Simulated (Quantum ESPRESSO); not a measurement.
# Energy and gap at +3 % biaxial strain: 1T-GeCl2, 1 layer

**Set-up.** Quantum ESPRESSO 7.5 driven by ASE, PBE, GBRV ultrasoft, ESM (bc1); atomic heights clamped; cell area 13.440 Å² at zero strain.

```
strain (%)  energy (meV a cell)  gap on the mesh (eV)
        −3                44.33                 2.649
      −1.5                10.58                 2.632
         0                 0.00                 2.617
      +1.5                10.33                 2.604
```

To predict: What are energy and gap at +3 %, and how stiff is the sheet?

By hand: About zero, E'' = (10.58 + 10.33 − 2 × 0.00)/1.5² = 9.29 meV per %² and E' = (10.33 − 10.58)/3 = −0.08 meV per %. With E = A K ε², where K = (C11 + C22)/2 + C12 (C11 + C12 for a hexagonal sheet), K = 9.29 × 10/(2 × 13.440) × 16.02 = 55 N/m. The parabola gives E(+3 %) = 0.00 + 3 × (−0.08) + 4.5 × 9.29 = 41.6 meV. Continuing the last slope, the gap is 2 × 2.604 − 2.617 = 2.591 eV.

What the calculation gave: E = 39.5 meV and the gap 2.593 eV. The parabola misses by +2.1 meV, too high, since bonds soften under tension. The gap's line misses by −0.002 eV.

**Limits.** Clamped heights stiffen sheets with several planes. Semilocal gap, no spin-orbit coupling.

Cost of the run (Quantum ESPRESSO, whole script of 5 runs, PBE, GeCl2, k-mesh 12×12×1, cutoff 40 Ry): 4.2 min of wall time on 2 MPI ranks of Arm Neoverse V2, shared host.

[Logs are printed without paths, hosts, clocks, repeated set-up lines and the standing remarks that a program may print on its own settings, such as how far it seeks lower states.]
